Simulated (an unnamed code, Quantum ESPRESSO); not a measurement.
# Quantum ESPRESSO and the unnamed code on the carriers of Sr2SeS (invented, CuAu-ordered zincblende type), part 2 of 5

Wanted: the same band-edge quantities of Sr2SeS (invented, CuAu-ordered zincblende type) from two programs at one cell.

Quantum ESPRESSO 7.5 and the unnamed code; DFT LDA, scalar-relativistic, plane waves, GBRV ultrasoft pseudopotentials (the session's first sound run).

So far. Step 2 (Ground state, Quantum ESPRESSO): At this level the gap is 2.60 eV on the k-mesh of the self-consistent run, which can miss the band edges.

## 3. Bands over the whole zone, Quantum ESPRESSO

A mesh of 12×12×10 points at fixed density shows where the extrema lie and feeds the interpolation.

nscf.in

```
 &control
  verbosity = 'high'
    calculation='nscf',
    prefix='x',
    outdir='./tmp',
    pseudo_dir='./pseudo',
 /
 &system
  nbnd = 26
    ibrav=0,
    nat=4,
    ntyp=3,
    ecutwfc=40.0,
    ecutrho=240.0,
    occupations='fixed',
 /
 &electrons
  diago_full_acc = .true.
  diago_thr_init = 1.0d-9
    conv_thr=1.0d-12,
    mixing_beta=0.7,
    electron_maxstep=100,
 /
ATOMIC_SPECIES
 S      32.0600  S.upf
 Se     78.9710  Se.upf
 Sr     87.6200  Sr.upf
CELL_PARAMETERS angstrom
     4.695997704    0.000000000    0.000000000
     0.000000000    4.695997704    0.000000000
     0.000000000    0.000000000    6.643879119
ATOMIC_POSITIONS crystal
 S      0.000000000   0.000000000   0.000000000
 Se     0.500000000   0.500000000   0.500000000
 Sr     0.000000000   0.500000000   0.237916305
 Sr     0.500000000   0.000000000   0.762083695
K_POINTS automatic
 12 12 10 0 0 0
```

Run with:

```bash
> OMP_NUM_THREADS=1 mpirun -n 4 pw.x -nk 4 -in nscf.in > nscf.out
```

Log:

```text
[banner, memory and clock lines left out]
Program PWSCF v.7.5

     Atomic positions and unit cell read from directory:
     ./tmp/x.save/

     Message from routine setup:
     using ibrav=0 with symmetry is DISCOURAGED, use correct ibrav instead

     G-vector sticks info

     bravais-lattice index     =            0
     lattice parameter (alat)  =       8.8741  a.u.
     unit-cell volume          =     988.7217 (a.u.)^3
     number of atoms/cell      =            4
     number of atomic types    =            3
     number of electrons       =        32.00
     number of Kohn-Sham states=           26
     kinetic-energy cutoff     =      40.0000  Ry
     charge density cutoff     =     240.0000  Ry
     Exchange-correlation= SLA  PZ   NOGX NOGC
                           (   1   1   0   0   0   0   0)

     celldm(1)=   8.874150  celldm(2)=   0.000000  celldm(3)=   0.000000
     celldm(4)=   0.000000  celldm(5)=   0.000000  celldm(6)=   0.000000

     crystal axes: (cart. coord. in units of alat)
               a(1) = (   1.000000   0.000000   0.000000 )
               a(2) = (   0.000000   1.000000   0.000000 )
               a(3) = (   0.000000   0.000000   1.414796 )

     reciprocal axes: (cart. coord. in units 2 pi/alat)
               b(1) = (  1.000000  0.000000  0.000000 )
               b(2) = (  0.000000  1.000000  0.000000 )
               b(3) = (  0.000000  0.000000  0.706816 )

     PseudoPot. # 1 for S  read from file:
     ./pseudo/S.upf
     Pseudo is Ultrasoft + core correction, Zval =  6.0
     Using radial grid of  907 points,  6 beta functions with:
                l(1) =   0
                l(2) =   0
                l(3) =   1
                l(4) =   1
                l(5) =   2
                l(6) =   2
     Q(r) pseudized with  8 coefficients,  rinner =    1.300   1.300   1.300
                                                       1.300   1.300

     PseudoPot. # 2 for Se read from file:
     ./pseudo/Se.upf
     Pseudo is Ultrasoft + core correction, Zval =  6.0
     Using radial grid of  877 points,  6 beta functions with:
                l(1) =   0
                l(2) =   0
                l(3) =   1
                l(4) =   1
                l(5) =   2
                l(6) =   2
     Q(r) pseudized with  8 coefficients,  rinner =    1.300   1.300   1.300
                                                       1.300   1.300

     PseudoPot. # 3 for Sr read from file:
     ./pseudo/Sr.upf
     Pseudo is Ultrasoft + core correction, Zval = 10.0
     Using radial grid of  883 points,  6 beta functions with:
                l(1) =   0
                l(2) =   0
                l(3) =   1
                l(4) =   1
                l(5) =   2
                l(6) =   2
     Q(r) pseudized with  6 coefficients,  rinner =    1.400   1.400   1.400
                                                       1.400   1.400

     atomic species   valence    mass     pseudopotential
     S                 6.00    32.06000     S ( 1.00)
     Se                6.00    78.97100     Se( 1.00)
     Sr               10.00    87.62000     Sr( 1.00)

      8 Sym. Ops. (no inversion) found

   Cartesian axes

     site n.     atom                  positions (alat units)
         1        S      tau(   1) = (   0.0000000   0.0000000   0.0000000  )
         2        Se     tau(   2) = (   0.5000000   0.5000000   0.7073980  )
         3        Sr     tau(   3) = (   0.0000000   0.5000000   0.3366031  )
         4        Sr     tau(   4) = (   0.5000000   0.0000000   1.0781930  )

   Crystallographic axes

     site n.     atom                  positions (cryst. coord.)
         1        S      tau(   1) = (  0.0000000  0.0000000  0.0000000  )
         2        Se     tau(   2) = (  0.5000000  0.5000000  0.5000000  )
         3        Sr     tau(   3) = (  0.0000000  0.5000000  0.2379163  )
         4        Sr     tau(   4) = (  0.5000000  0.0000000  0.7620837  )

     number of k points=   168
                       cart. coord. in units 2pi/alat
        k(    1) = (   0.0000000   0.0000000   0.0000000), wk =   0.0013889
        k(    2) = (   0.0000000   0.0000000   0.0706816), wk =   0.0027778
        k(    3) = (   0.0000000   0.0000000   0.1413631), wk =   0.0027778
        k(    4) = (   0.0000000   0.0000000   0.2120447), wk =   0.0027778
        k(    5) = (   0.0000000   0.0000000   0.2827263), wk =   0.0027778
        k(    6) = (   0.0000000   0.0000000  -0.3534078), wk =   0.0013889
        [...]

                       cryst. coord.
        k(    1) = (   0.0000000   0.0000000   0.0000000), wk =   0.0013889
        k(    2) = (   0.0000000   0.0000000   0.1000000), wk =   0.0027778
        k(    3) = (   0.0000000   0.0000000   0.2000000), wk =   0.0027778
        k(    4) = (   0.0000000   0.0000000   0.3000000), wk =   0.0027778
        k(    5) = (   0.0000000   0.0000000   0.4000000), wk =   0.0027778
        k(    6) = (   0.0000000   0.0000000  -0.5000000), wk =   0.0013889
        [...]

     Dense  grid:    61997 G-vectors     FFT dimensions: (  45,  45,  64)

     Smooth grid:    33807 G-vectors     FFT dimensions: (  36,  36,  54)

     Check: negative core charge=   -0.000003

     The potential is recalculated from file :
     ./tmp/x.save/charge-density

     negative rho (up, down):  1.322E-01 0.000E+00
     Starting wfcs are   34 randomized atomic wfcs

     Band Structure Calculation
     Davidson diagonalization with overlap

     Computing kpt #:     1  of    42 on this pool

     Computing kpt #:     2  of    42 on this pool

     Computing kpt #:     3  of    42 on this pool

     Computing kpt #:     4  of    42 on this pool

     Computing kpt #:     5  of    42 on this pool

     Computing kpt #:     6  of    42 on this pool

     Computing kpt #:     7  of    42 on this pool

     Computing kpt #:     8  of    42 on this pool
     c_bands:  1 eigenvalues not converged

     Computing kpt #:     9  of    42 on this pool

     Computing kpt #:    10  of    42 on this pool

     Computing kpt #:    11  of    42 on this pool

     Computing kpt #:    12  of    42 on this pool

     Computing kpt #:    13  of    42 on this pool

     Computing kpt #:    14  of    42 on this pool

     Computing kpt #:    15  of    42 on this pool

     Computing kpt #:    16  of    42 on this pool

[...]
Computing kpt #:    35  of    42 on this pool

     Computing kpt #:    36  of    42 on this pool

     Computing kpt #:    37  of    42 on this pool

     Computing kpt #:    38  of    42 on this pool

     Computing kpt #:    39  of    42 on this pool

     Computing kpt #:    40  of    42 on this pool

     Computing kpt #:    41  of    42 on this pool

     Computing kpt #:    42  of    42 on this pool

     ethr =  1.00E-09,  avg # of iterations = 60.3

     End of band structure calculation

          k = 0.0000 0.0000 0.0000 (  4185 PWs)   bands (ev):

   -30.2651 -30.2568 -12.5615 -12.3903 -12.3903 -12.3351 -12.3295 -12.3295
    -7.4412  -6.8504   1.4895   2.3332   2.3332   2.3953   2.8832   2.8832
     5.4793   6.2517   7.8204   8.5074   8.5507   9.6871   9.6871   9.9013
    10.7344  10.7713

          k = 0.0000 0.0000 0.0707 (  4205 PWs)   bands (ev):

   -30.2649 -30.2570 -12.5565 -12.3893 -12.3893 -12.3412 -12.3305 -12.3305
    -7.4303  -6.8598   1.4972   2.3394   2.3394   2.3455   2.8730   2.8730
     5.5856   6.2762   7.8896   8.4446   8.5298   9.7330   9.7330   9.8504
    10.7920  10.7970

          k = 0.0000 0.0000 0.1414 (  4221 PWs)   bands (ev):

   -30.2644 -30.2576 -12.5418 -12.3866 -12.3866 -12.3586 -12.3332 -12.3332
    -7.3999  -6.8861   1.5222   2.2181   2.3570   2.3570   2.8453   2.8453
     5.8769   6.3566   8.0612   8.1829   8.5960   9.7135   9.8658   9.8658
    10.5505  10.8600

          k = 0.0000 0.0000 0.2120 (  4209 PWs)   bands (ev):

   -30.2636 -30.2584 -12.5185 -12.3851 -12.3829 -12.3829 -12.3370 -12.3370
    -7.3572  -6.9237   1.5688   2.0567   2.3816   2.3816   2.8081   2.8081
     6.2805   6.5126   7.8345   8.2463   8.7013   9.5272   9.9769  10.0690
    10.0690  10.9096

     [... levels at further points cut ...]
          k =-0.5000-0.5000-0.3534 (  4296 PWs)   bands (ev):

   -30.2570 -30.2570 -12.5397 -12.5383 -12.4344 -12.3855 -12.3855 -12.3813
    -7.0859  -6.7035   1.9734   1.9734   2.2221   2.2221   2.7485   2.8521
     6.2258   6.4282   7.7409   7.7409   9.3913   9.3913   9.4963   9.9955
    10.9390  10.9390

     highest occupied, lowest unoccupied level (ev):     2.8832    5.4793

     XML data file, pseudopotentials, collected wavefunctions
```

Numbers from this step:

```
gap on the band mesh : 2.596 eV
```

(Continued in part 3 of 5.)

[Launcher and loader lines and one remark on files are left out of these logs.]

[Logs are printed without paths, hosts, clocks, repeated set-up lines and the standing remarks that a program may print on its own settings, such as how far it seeks lower states.]

[Hosts, paths, dates, database ids (printed as entryN), source tags and the programs' standing remarks are cut or masked in the printed files.]
